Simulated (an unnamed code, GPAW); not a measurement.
## ethane-1,2-dithiol between two Al chains: current against bias, fitted and tested on a withheld row

System: ethane-1,2-dithiol between two Al chains, 14 Al, 2 S, 4 H and 2 C in the cell. Cell as run: a = 9.359, b = 9.000, c = 38.091 Å, angles 90.0, 90.0, 90.0°, 22 atoms.

Method: unnamed-code plane waves; relaxation of the junction with the lead ends held; GPAW LCAO, PAW setups; Landauer transmission from Green's functions with principal layers (ASE), zero bias (GPAW 26.7.0). Settings shared by all rows: DZP basis, PBE, grid spacing 0.2 Å, smearing width 0.1 eV, energies (-2, 2, 0.025) eV, broadening 0.0001 eV, 1×1×2 SCF mesh, 12 k-points along the leads, period 9.6 Å, temperature 300 K. Semilocal functionals put molecular levels too near the Fermi level, so such conductances usually come out too high, and chain electrodes have a sharper density of states than real ones. The currents use the zero-bias T(E) throughout, which holds only while the bias is small against the distance to the nearest feature.

Current through one cell, from the zero-bias transmission. not self-consistent under bias; the bias window is split evenly.

Computed values, one withheld:

```tsv
bias (V)	current (μA)
0.1	0.0172
0.2	0.0342
0.5	0.0847
1	0.1827
1.5	?
2	0.6483
```

**Question.** Fit the rows given and predict the current at bias = 1.5 V.

**Law.** With a transmission fixed at zero bias and a window split evenly, the current is odd in the bias: the first term is the conductance and the next ones follow the change of the transmission across the window. In symbols, I = c1 V + c3 V³ + c5 V⁵, with current in μA.

**Fit.** Least squares on 5 rows gives c1 = 0.168077, c3 = 0.0064171 and c5 = 0.0081503.

```tsv
bias (V)	computed	fit	computed − fit
0.1	0.0172	0.01681	0.00039
0.2	0.0342	0.03367	0.00053
0.5	0.0847	0.08510	-0.00040
1	0.1827	0.18264	0.00006
2	0.6483	0.64830	0.00000
```

In this fit the linear term is a conductance of 0.00217 G₀ (G₀ = 77.48 μS).

**Prediction.** At bias = 1.5 V the law predicts 0.33566 μA. The computed value is 0.3499 μA, 0.01424 above the prediction (4.2 % of it). The row lies between fitted rows, so this is an interpolation. The miss is 41 times the rms residual of the fit, 0.00034.

So the prediction fails: the law follows the fitted rows but not this one.

Cost of the run (GPAW, transmission, PBE, LCAO, Al7H2CS, 22 atoms, k-mesh 1×1×2, basis dzp, transverse mesh 1×1): 2.1 min of wall time on 1 thread of Arm Neoverse V1, shared host.

[Logs are printed without paths, hosts, clocks, repeated set-up lines and the standing remarks that a program may print on its own settings, such as how far it seeks lower states.]

[Hosts, paths, dates, database ids (printed as entryN), source tags and the programs' standing remarks are cut or masked in the printed files.]
